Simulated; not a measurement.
## HfS2/HfS2 (1T multilayer): band gap by G0W0 on PBE

How far does one-shot GW move the PBE gap of HfS2/HfS2 (1T multilayer)?

Calculated with an electronic-structure code; PBE, then G0W0 on it, plane waves, PAW.

### Step 1. Set-up

The cell holds 6 atoms: 2 Hf and 4 S. Cell: a = 3.640 Å, b = 3.640 Å, c = 44.800 Å, α = 90.0°, β = 90.0°, γ = 120.0°. Regions: layer 1 (HfS2), 3 atoms (1 Hf and 2 S); layer 2 (HfS2), 3 atoms (1 Hf and 2 S). Vacuum lies along c.

The start is a generated structure, not a measured one. At the settings of the band run the largest force is still 0.09 eV/Å. Spin-orbit coupling is left out unless a step names it. The Coulomb interaction is cut off across the vacuum.

### Step 2. Relaxing the structure

The structure is relaxed first.

This step: DFT, PBE-D3(BJ), plane waves, PAW; PAW set soft_1.

input.yaml

```yaml
crystal:
  lattice:
    - [3.64, 0.0, 0.0]
    - [-1.82, 3.1523324698, 0.0]
    - [0.0, 0.0, 44.8]
  atoms:
    - { symbol: Hf, position: [0.0, 0.0, 0.4341517857] }
    - { symbol: S, position: [0.3333333333, 0.6666666667, 0.4665178572] }
    - { symbol: S, position: [0.6666666667, 0.3333333333, 0.4017857142] }
    - { symbol: Hf, position: [0.0, 0.0, 0.5658482143] }
    - { symbol: S, position: [0.3333333333, 0.6666666667, 0.5982142858] }
    - { symbol: S, position: [0.6666666667, 0.3333333333, 0.5334821428] }
  periodic: [true, true, false]
kpoints:
  mp_grid: { grid: [6, 6, 1] }
hamiltonian:
  xc: pbe
  dispersion: d3bj
  pseudopotentials: { kind: paw, paw: { folder: soft_1 } }
scf:
  occupations: { method: fermi_dirac, width: 0.02 }
relax:
  f_tol: 0.01
  max_steps: 100
  cell: {}
```

The run is started by

```sh
dft run input.yaml --threads 3 --pin off --max-ram 92160MiB --backend cuda --events-out ev --progress --plain --runs-dir out --devices 1 --max-vram 13GiB
```

Numbers of over 12 decimals in the logs are rounded to 6 here.

The program printed:

```text
GPUs: using 1 of 1 available (devices: 1).
Engine: dft, x86_64-unknown-linux-gnu
Pseudopotentials: kind: paw
Pseudopotential: Hf, paw, valence charge 26, recommended cutoff 420 eV (normal), soft_1/Hf.paw
Pseudopotential: S, paw, valence charge 6, recommended cutoff 420 eV (normal), soft_1/S.paw
Functional definition: PBE
  parameter kappa = 0.804
  parameter beta = 0.066725
  exchange = pbe_x(kappa = kappa, mu = beta*pi^2/3)
  correlation = pbe_c(beta = beta)
device memory: the entry about to start is reckoned to put 4.6 GiB on a device that reports 50.1 GiB free (of which the cap on the GPU budget leaves the run 13.0 GiB)
GPU FFT provider: cuFFT
GPU libraries: cuBLAS 13.8.2, cuFFT 12.4.0, cuSOLVER 12.3.4
Crystal: 6 atoms, lattice volume = 514.057 Å³
Basis set: ecut = 420 eV, 9893 PW (Γ), exchange–correlation on 50×50×600 points (8 copies of the dense FFT grid, shifted against one another)
Bands: 46, of which v1, the nominal top of the filled ones, is band 38 counted from 1 (37 counted from 0)
Symmetry: 12 space group operations
Space group: P-3m1 (ITA 164), of the structure as read, at distance tolerance 8.0e-5 Å
k-points: 7 of 36
Non-local potential: Hf, projectors of the file, l = 0: 3, l = 1: 2, l = 2: 2, l = 3: 3
Non-local potential: S, projectors of the file, l = 0: 2, l = 1: 2, l = 2: 1
PAW form: soft (Blöchl's): semilocal exchange-correlation on the pseudo side does not see the compensation charge
PAW one-centre angular grid: Hf, 590 points (default); XC on 64 Gauss nodes
PAW one-centre angular grid: S, 110 points (default); XC on 64 Gauss nodes
Initial density: superposition of atomic densities (neutral atoms: chi_scale 0, normalization atom)
Initial wavefunctions: pseudopotential atomic-orbital guess
GPU buffer pool allocated for 187500 grid points (all kernels)
GPU transforms: local potential and band sums: pruned to the plane-wave sphere, on 25×25×300
Functional: x = pbe(κ = 0.804, μ = 0.219515), c = pbe(β = 0.066725)
SCF iter   1: F=—  HF=-35065.490475 eV  |F-HF|=—  |Δ(HF+E_count)|=         —  Δρ=2.73e-2  dr2=6.25e0  ethr=3.10e-3  ⟨swp⟩=16.4  Hψ=2105  notcnv=0
preconditioner: auto → Resta (q_TF=auto, 1.984 Å⁻¹)  ε∞=2.2  [insulator: Δε(μ)=2.195 eV  Ē_g=11.534 eV  σ=0.020 eV  W_gap=1.00  n_scr=28 (ndim 8)  ℏωp=12.7 eV  f_vac=0.724  D(μ)=0.00/eV (n_scr^D=0)  ε∞_Penn≈2.2  vacuum switching on, ρ_ref=9.6e-3 e/Å³]
SCF iter   2: F=—  HF=-35063.804948 eV  |F-HF|=—  |Δ(HF+E_count)|=    1.69e0  Δρ=1.07e-2  dr2=7.13e-1  ethr=3.10e-3  ⟨swp⟩=4.6  Hψ=815  notcnv=0  defer=16
SCF iter   3: F=—  HF=-35063.691906 eV  |F-HF|=—  |Δ(HF+E_count)|=   1.13e-1  Δρ=5.48e-3  dr2=1.48e-1  ethr=9.38e-4  ⟨swp⟩=4.0  Hψ=705  notcnv=0  defer=16
SCF iter   4: F=—  HF=-35063.682472 eV  |F-HF|=—  |Δ(HF+E_count)|=   9.43e-3  Δρ=2.33e-3  dr2=1.59e-2  ethr=1.95e-4  ⟨swp⟩=4.3  Hψ=825  notcnv=0  defer=16
SCF iter   5: F=—  HF=-35063.686565 eV  |F-HF|=—  |Δ(HF+E_count)|=   4.09e-3  Δρ=3.28e-4  dr2=8.10e-4  ethr=2.10e-5  ⟨swp⟩=2.1  Hψ=604  notcnv=0  defer=16
SCF iter   6: F=—  HF=-35063.686007 eV  |F-HF|=—  |Δ(HF+E_count)|=   5.58e-4  Δρ=1.56e-4  dr2=3.47e-4  ethr=1.07e-6  ⟨swp⟩=3.1  Hψ=794  notcnv=0  defer=16
SCF iter   7: F=—  HF=-35063.686115 eV  |F-HF|=—  |Δ(HF+E_count)|=   1.08e-4  Δρ=9.28e-5  dr2=1.70e-4  ethr=4.56e-7  ⟨swp⟩=3.0  Hψ=466  notcnv=0  defer=16
SCF iter   8: F=—  HF=-35063.686187 eV  |F-HF|=—  |Δ(HF+E_count)|=   7.26e-5  Δρ=4.02e-5  dr2=3.04e-5  ethr=2.23e-7  ⟨swp⟩=2.6  Hψ=504  notcnv=0  defer=16
SCF iter   9: F=—  HF=-35063.686350 eV  |F-HF|=—  |Δ(HF+E_count)|=   1.62e-4  Δρ=1.97e-5  dr2=2.44e-6  ethr=4.01e-8  ⟨swp⟩=2.4  Hψ=573  notcnv=0  defer=16
SCF iter  10: F=—  HF=-35063.686351 eV  |F-HF|=—  |Δ(HF+E_count)|=   1.10e-6  Δρ=1.46e-5  dr2=9.83e-7  ethr=3.21e-9  ⟨swp⟩=3.1  Hψ=733  notcnv=0  defer=16
SCF iter  11: F=-35063.686350 eV  HF=-35063.686350 eV  |F-HF|=8.92e-8  |Δ(HF+E_count)|=   4.23e-7  Δρ=5.13e-6  dr2=9.30e-8  ethr=1.32e-10  ⟨swp⟩=5.9  Hψ=1969  notcnv=0
SCF 1 converged in 11 iterations: F = -35063.686350 eV  dr2 = 9.30e-8
  greatest PAW one-centre occupation: 0.999 electrons in one spin orbital (limit 2), on the Hf atom at site 3 (counted from 0), in its partial waves of l = 0
relax step   1: F+E_penalty+E_count = -35063.68635028 eV  Δ(F+E_penalty+E_count) = +0.000e0 eV  max|allowed force component| = 6.925e-2 eV/Å  Δτ_max = 0.0000 Å  P = -1.606 N/m  Ω = 514.057 Å³  fix = [c, alpha, beta]  reactions: c -0.000 N/m  (11 SCF iters, dr2 threshold 1.00e-7 eV, accepted)
[...]
relax step   2: F+E_penalty+E_count = -35063.67766620 eV  Δ(F+E_penalty+E_count) = +8.684e-3 eV  max|allowed force component| = 1.487e-1 eV/Å  Δτ_max = 0.1775 Å  P = +0.428 N/m  Ω = 504.736 Å³  energy of the carried Pulay correction = +4.940e-4 eV  fix = [c, alpha, beta]  (9 SCF iters, dr2 threshold 6.00e-7 eV, rejected (line search))
[...]
relax step   3: F+E_penalty+E_count = -35063.68934830 eV  Δ(F+E_penalty+E_count) = -2.998e-3 eV  max|allowed force component| = 1.958e-1 eV/Å  Δτ_max = 0.0166 Å  P = +1.433 N/m  Ω = 503.754 Å³  energy of the carried Pulay correction = +5.467e-4 eV  fix = [c, alpha, beta]  reactions: c +0.000 N/m  (13 SCF iters, accepted)
[...]
relax step   4: F+E_penalty+E_count = -35063.69679232 eV  Δ(F+E_penalty+E_count) = -7.444e-3 eV  max|allowed force component| = 5.399e-3 eV/Å  Δτ_max = 0.0384 Å  P = +0.005 N/m  Ω = 507.265 Å³  energy of the carried Pulay correction = +3.591e-4 eV  fix = [c, alpha, beta]  reactions: c +0.000 N/m  (7 SCF iters, dr2 threshold 6.00e-7 eV, accepted)
[...]
relax step   5: F+E_penalty+E_count = -35063.69691541 eV  Δ(F+E_penalty+E_count) = -1.231e-4 eV  max|allowed force component| = 9.448e-4 eV/Å  Δτ_max = 0.0123 Å  P = -0.016 N/m  Ω = 507.474 Å³  energy of the carried Pulay correction = +3.480e-4 eV  fix = [c, alpha, beta]  reactions: c -0.000 N/m  (11 SCF iters, accepted)
[...]
relax step   6: F+E_penalty+E_count = -35063.69655978 eV  Δ(F+E_penalty+E_count) = +3.556e-4 eV  max|allowed force component| = 7.864e-4 eV/Å  Δτ_max = 0.0000 Å  P = -0.018 N/m  Ω = 507.474 Å³  fix = [c, alpha, beta]  reactions: c -0.000 N/m  stress off target by 1.81e-2 N/m on what of the cell is left free  SCF on the basis re-selected at this cell (its energy is not comparable with the rows above)  (9 SCF iters)
basis re-selected at this cell: Δ(F+E_penalty+E_count) = +3.556e-4 eV, ΔP = -0.002 N/m vs the last step (what re-selecting the basis moved, of the pressure what is left beyond the Pulay correction that the steps carried, after the strain that the cell walked since its last selection, with what the two solves' SCF thresholds leave and, on support functions, any second-order correction that the steps lacked; it is no m [...]
SCF converged after 9 iterations
Free energy (F): -35063.696560 eV
Harris-Foulkes:  -35063.696560 eV  (|F-HF|=8.00e-11)
Internal energy: -35063.696560 eV  (E = F + TS)
E sigma→0 (E₀):  -35063.696560 eV
Fermi energy:    -5.755080 eV
--- Per-component energies (eV) ---
  E_band       = -1580.698209
  E_kinetic    = 1232.901724
  E_local      = -373213.446955  (includes V_loc(G=0)·N_el)
  E_nonlocal   = 260.162893
  E_hartree    = 185568.444951
  E_xc         = -888.015681
  E_vxc        = -839.398393  (∫ρ·V_xc dr)
  E_paw        = -17829.691364  (= ΣΔE_a)
  E_vpaw       = -157.808239  (= ΣTr[D̂ρ^β])
  E_aug_tail   = 0.000165  (compensation charges beyond the density's cutoff)
  E_ewald      = 169807.631985
  E_disp       = -1.684277  (pairwise vdW)
  E_smearing   = -0.000000  (= −TS)
  E_closure    = -0.000000  (closes the sum)
  Σ components = -35063.696560   (vs F -35063.696560, Δ=0.00e0)
--- Forces (eV/Å), atoms counted from 1 ---
  atom   1  Hf    -0.00000000     0.00000000     0.00049431
  atom   2  S      0.00000000     0.00000000    -0.00078642
  atom   3  S      0.00000000    -0.00000000     0.00038533
  atom   4  Hf     0.00000000    -0.00000000    -0.00049431
  atom   5  S      0.00000000     0.00000000    -0.00038533
  atom   6  S      0.00000000    -0.00000000     0.00078642
  max |Σ_I F_I| component: 1.85e-17 eV/Å
--- 2D stress c σ (N/m, compression-positive) ---
       -0.018081       0.000000      -0.000000
        0.000000      -0.018081      -0.000000
       -0.000000      -0.000000      -0.000000
  P = ½ c Tr σ = -0.0181 N/m
--- Band table (eV; the first three rows and the last of 7) ---
  k-point 0: bands = [... 34 lower, -6.4060, -6.4060, -6.3206, -6.3206, -4.3107, -4.3107, -4.2834, -4.2834, ... 4 higher]
  k-point 1: bands = [... 34 lower, -7.0803, -7.0085, -6.8931, -6.5506, -4.4491, -4.4262, -3.5250, -3.5141, ... 4 higher]
  k-point 2: bands = [... 34 lower, -7.5052, -7.4747, -7.3372, -7.0428, -4.9864, -4.9189, -2.6256, -2.5732, ... 4 higher]
  k-point 6: bands = [... 34 lower, -8.3466, -8.1518, -8.1518, -8.0210, -3.5916, -3.4826, -2.8496, -2.8496, ... 4 higher]
--- Relaxed structure (5 steps of the walk, 4 accepted, 1 SCFs on fresh bases) ---
  F+E_penalty+E_count = -35063.69655978 eV   max|allowed force component| = 7.864e-4 eV/Å   (the final SCF, on the basis selected at the relaxed cell)
  cell:  # Å, volume = 507.4738 Å³
    - [3.616617, 0, 0]
    - [-1.808308, 3.132082, 0]
    - [0, 0, 44.8]
  atoms:
    - { symbol: Hf, position: [3.4214353675993547e-19, 6.842870735198735e-19, 0.435453] }
    - { symbol: S, position: [0.333333, 0.666667, 0.467866] }
    - { symbol: S, position: [0.666667, 0.333333, 0.402975] }
    - { symbol: Hf, position: [-3.421435367599381e-19, -6.842870735198731e-19, 0.564547] }
    - { symbol: S, position: [0.333333, 0.666667, 0.597025] }
    - { symbol: S, position: [0.666667, 0.333333, 0.532134] }
```

Wall time 16 s (1 × NVIDIA H100 80GB HBM3 (shared by 6 runs) with 3 threads of AMD EPYC 7R13 (Zen 3), shared host); peak memory 1 GiB.

Step by step:

```
step  energy less that of the first step (eV)  largest force component (eV/Å)  volume (Å³)
   1                                   0.0000                          0.0693       514.06
   2                                   0.0087                          0.1487       504.74
   3                                  -0.0030                          0.1958       503.75
   4                                  -0.0104                          0.0054       507.26
   5                                  -0.0106                          0.0009       507.47
  6*                                  -0.0102                          0.0008       507.47
```

Relaxation steps marked * repeat the geometry before them on a plane-wave basis chosen anew for their cell, so energy and pressure can jump there. Relaxation step 2 was tried and not accepted.

The run keeps the 12 symmetry operations that it works with, so distortions that break them were not tested.

```csv
cell as run,before,after,change
a (Å),3.640,3.617,-0.6 %
b (Å),3.640,3.617,-0.6 %
```

The atoms that moved most (Å, along periodic axes as changes of fractional coordinates times the final cell, across vacuum about the mean position):

```
atom     dx     dy      dz  length
  S6  0.000  0.000  -0.060   0.060
  S2  0.000  0.000   0.060   0.060
 Hf4  0.000  0.000  -0.058   0.058
 Hf1  0.000  0.000   0.058   0.058
  S3  0.000  0.000   0.053   0.053
  S5  0.000  0.000  -0.053   0.053
```

The relaxed structure:

```cif
data_structure
_symmetry_space_group_name_H-M 'P 1'
_symmetry_Int_Tables_number 1
_cell_length_a 3.6166
_cell_length_b 3.6166
_cell_length_c 44.8000
_cell_angle_alpha 90.000
_cell_angle_beta 90.000
_cell_angle_gamma 120.000
_cell_volume 507.47
loop_
_atom_site_label
_atom_site_type_symbol
_atom_site_fract_x
_atom_site_fract_y
_atom_site_fract_z
_atom_site_occupancy
Hf1 Hf 0.00000 0.00000 0.43545 1
S2 S 0.33333 0.66667 0.46787 1
S3 S 0.66667 0.33333 0.40298 1
Hf4 Hf 0.00000 0.00000 0.56455 1
S5 S 0.33333 0.66667 0.59702 1
S6 S 0.66667 0.33333 0.53213 1
```

The program's warnings for this run: band table not solved further.

### Step 3. The PBE band structure

Levels along a band path and on the mesh show where this functional puts the band edges.

This step: DFT, PBE, plane waves, PAW; PAW set soft_1.

The cell differs from the one that the last finished run ended in (c 44.800 → 40.600 Å).

input.yaml

```yaml
crystal:
  lattice:
    - [3.616616676, 0.0, 0.0]
    - [-1.808308338, 3.1320819172, 0.0]
    - [0.0, 0.0, 40.6]
  atoms:
    - { symbol: Hf, position: [0.0, 0.0, 0.4287755738] }
    - { symbol: S, position: [0.3333333333, 0.6666666667, 0.4645419656] }
    - { symbol: S, position: [0.6666666667, 0.3333333333, 0.3929381299] }
    - { symbol: Hf, position: [0.0, 0.0, 0.5712244262] }
    - { symbol: S, position: [0.3333333333, 0.6666666667, 0.6070618701] }
    - { symbol: S, position: [0.6666666667, 0.3333333333, 0.5354580344] }
  periodic: [true, true, false]
kpoints:
  mp_grid: { grid: [6, 6, 1] }
  band_path:
    path:
      - [0, 0, 0]
      - [0.5, 0, 0]
      - [0.3333333333333, 0.3333333333333, 0]
      - [0, 0, 0]
    npoints: 10
hamiltonian:
  xc: pbe
  pseudopotentials: { kind: paw, paw: { folder: soft_1 } }
scf:
  occupations: { method: fermi_dirac, width: 0.02 }
  n_extra_bands: 6
output:
  eigenvalues: true
  forces: true
  stress: true
  write_density: true
  write_potential: true
  elf: true
  volumetric_format: npy
```

The program printed:

```text
[...]
GPUs: using 1 of 1 available (devices: 1).
[...]
GPU FFT provider: cuFFT
GPU libraries: cuBLAS 13.8.2, cuFFT 12.4.0, cuSOLVER 12.3.4
Crystal: 6 atoms, lattice volume = 459.898 Å³
Basis set: ecut = 420 eV, 8871 PW (Γ), exchange–correlation on 50×50×576 points (8 copies of the dense FFT grid, shifted against one another)
Bands: 44, of which v1, the nominal top of the filled ones, is band 38 counted from 1 (37 counted from 0)
Symmetry: 12 space group operations
[...]
k-points: 7 of 36
[...]
GPU buffer pool allocated for 180000 grid points (all kernels)
[...]
SCF iter   1: F=—  HF=-35063.767754 eV  |F-HF|=—  |Δ(HF+E_count)|=         —  Δρ=2.86e-2  dr2=6.04e0  ethr=3.10e-3  ⟨swp⟩=18.0  Hψ=2050  notcnv=0
[...]
SCF iter  10: F=-35062.012289 eV  HF=-35062.012289 eV  |F-HF|=1.24e-10  |Δ(HF+E_count)|=   5.64e-7  Δρ=2.54e-6  dr2=3.34e-8  ethr=1.32e-10  ⟨swp⟩=29.7  Hψ=4197  notcnv=0
SCF 1 converged in 10 iterations: F = -35062.012289 eV  dr2 = 3.34e-8
  Residual-converged pass: ⟨swp⟩=1.0  Hψ=336  notcnv=0  max |occ|·‖R‖ = 7.0e-9 eV (tolerance 1.0e-8 eV)  dr2=3.34e-8  dr2_onsite=2.91e-8  max |Δocc| = 2.8e-23
[...]
NSCF: frozen V_eff on 31 k-points
SCF converged after 10 iterations
Free energy (F): -35062.012289 eV
[...]
Internal energy: -35062.012289 eV  (E = F + TS)
E sigma→0 (E₀):  -35062.012289 eV
Fermi energy:    -5.755256 eV
[...]
--- Forces (eV/Å), atoms counted from 1 ---
  atom   1  Hf    -0.00000000    -0.00000000    -0.07564659
  atom   2  S     -0.00000000    -0.00000000    -0.02875365
  atom   3  S      0.00000000     0.00000000    -0.08633624
  atom   4  Hf     0.00000000     0.00000000     0.07564659
  atom   5  S      0.00000000    -0.00000000     0.08633624
  atom   6  S      0.00000000     0.00000000     0.02875365
  max |Σ_I F_I| component: 2.08e-17 eV/Å
--- 2D stress c σ (N/m, compression-positive) ---
        2.558859      -0.000000       0.000000
       -0.000000       2.558859       0.000000
        0.000000       0.000000       0.000000
  P = ½ c Tr σ = 2.5589 N/m
--- Band table (eV; the first three rows and the last of 7) ---
  k-point 0: bands = [... 34 lower, -6.4062, -6.4062, -6.3208, -6.3208, -4.3109, -4.3109, -4.2836, -4.2836, ... 2 higher]
  k-point 1: bands = [... 34 lower, -7.0805, -7.0087, -6.8933, -6.5508, -4.4493, -4.4264, -3.5252, -3.5143, ... 2 higher]
  k-point 2: bands = [... 34 lower, -7.5054, -7.4749, -7.3374, -7.0430, -4.9866, -4.9191, -2.6258, -2.5734, ... 2 higher]
  k-point 6: bands = [... 34 lower, -8.3467, -8.1519, -8.1519, -8.0211, -3.5918, -3.4828, -2.8498, -2.8498, ... 2 higher]
```

It took 6.2 s on 1 × NVIDIA H100 80GB HBM3 (shared by 6 runs) with 3 threads; peak memory 1.1 GiB.

This step gave:

```yaml
filled_bands: 38
gap: 1.139 eV
valence_top_at: Γ
conduction_bottom_at: M
least_direct_gap: 2.001 eV
cell_height: 40.60 Å
thickness_between_outer_atoms: 8.693 Å
ionisation_potential_top_face: 6.321 eV
electron_affinity_top_face: 5.181 eV
```

Over mesh and path the gap is 1.139 eV, from k = Γ to k = (0.500, 0.000, 0.000). The least direct gap found is 2.001 eV, at k = (0.250, 0.000, 0.000).

Electronic bands along the path, in eV, zero at the top of the highest nominally filled band:

| point | band 35 | band 36 | band 37 | band 38 | band 39 | band 40 | band 41 | band 42 |
| --- | --- | --- | --- | --- | --- | --- | --- | --- |
| Γ | -0.09 | -0.09 | 0.00 | 0.00 | 2.01 | 2.01 | 2.04 | 2.04 |
| halfway | -1.01 | -0.88 | -0.77 | -0.41 | 1.59 | 1.62 | 3.29 | 3.33 |
| M | -1.64 | -1.17 | -1.05 | -1.02 | 1.14 | 1.21 | 4.13 | 4.14 |
| halfway | -2.09 | -1.85 | -1.54 | -1.27 | 1.96 | 2.11 | 3.86 | 3.89 |
| K | -2.03 | -1.83 | -1.83 | -1.70 | 2.73 | 2.84 | 3.47 | 3.47 |
| halfway | -1.64 | -1.60 | -0.71 | -0.57 | 2.28 | 2.40 | 2.55 | 2.73 |
| Γ | -0.09 | -0.09 | 0.00 | 0.00 | 2.01 | 2.01 | 2.04 | 2.04 |

Electrostatic potential energy in the ca plane at fractional y = 0.000, with atoms of Hf within 0.2 Å of it. With pseudopotentials it is smooth inside the atoms' cores, unlike the true potential.

Values in eV, 5 rows by 16 columns, each cell a mean:
```
  0   0   0   0   0   0  -1  -8 -33 -30  -5  -1  -1 -13 -35 -24
  0   0   0   0   0   0  -1  -5 -12 -11  -5  -1  -2  -6 -14  -9
  0   0   0   0   0   0  -2  -7  -5  -6  -6  -2  -3  -7  -5  -6
  0   0   0   0   0   0  -1  -5 -18 -15  -4  -1  -2  -7 -21 -12
  0   0   0   0   0   0  -1  -9 -34 -31  -6  -1  -2 -15 -34 -27
```
Columns run along c (16.0 Å, from fractional 0.21 to 0.61 of the cell; values clipped at the 3rd and 97th percentile), rows up along a (3.6 Å). Atoms in or near the plane, at fractional coordinates: Hf at (0.43, 0.00), Hf at (0.57, 0.00).

Valence density in the ca plane at fractional y = 0.000, with atoms of Hf within 0.2 Å of it. It is the smooth field of the valence electrons, not physical close to the nuclei.

Ten steps, logarithmic in the rise over the least value, from '0' (0 e/Å³) to '9' (46 e/Å³), each cell a mean:
```
00000000000000000000013797310000000001479730
00000000000000000000001343100000000000244310
00000000000000000000011111110000000001111111
00000000000000000001111000111100000111000011
00000000000000000001111000111100000111100011
00000000000000000000110000011000000011000011
00000000000000000000001222100000000000122110
00000000000000000000002575200000000001267520
00000000000000000000014898410000000001489841
```
Columns run along c (16.0 Å, from fractional 0.21 to 0.61 of the cell), rows up along a (3.6 Å). Atoms in or near the plane, at fractional coordinates: Hf at (0.43, 0.00), Hf at (0.57, 0.00).

(Part 1 of 2 ends here.)

[Paths, hosts, dates, memory and timing lines, banners, echoed tables and standing remarks are left out of the program output.]

[Logs are printed without paths, hosts, clocks, repeated set-up lines and the standing remarks that a program may print on its own settings, such as how far it seeks lower states.]

[Runs of the session that timed out or met a known fault of the program may be left out.]

[Cells called generated may have been cut or substituted from an entry of the Crystallography Open Database or the Materials Project.]

[Hosts, paths, dates, database ids (printed as entryN), source tags and the programs' standing remarks are cut or masked in the printed files.]
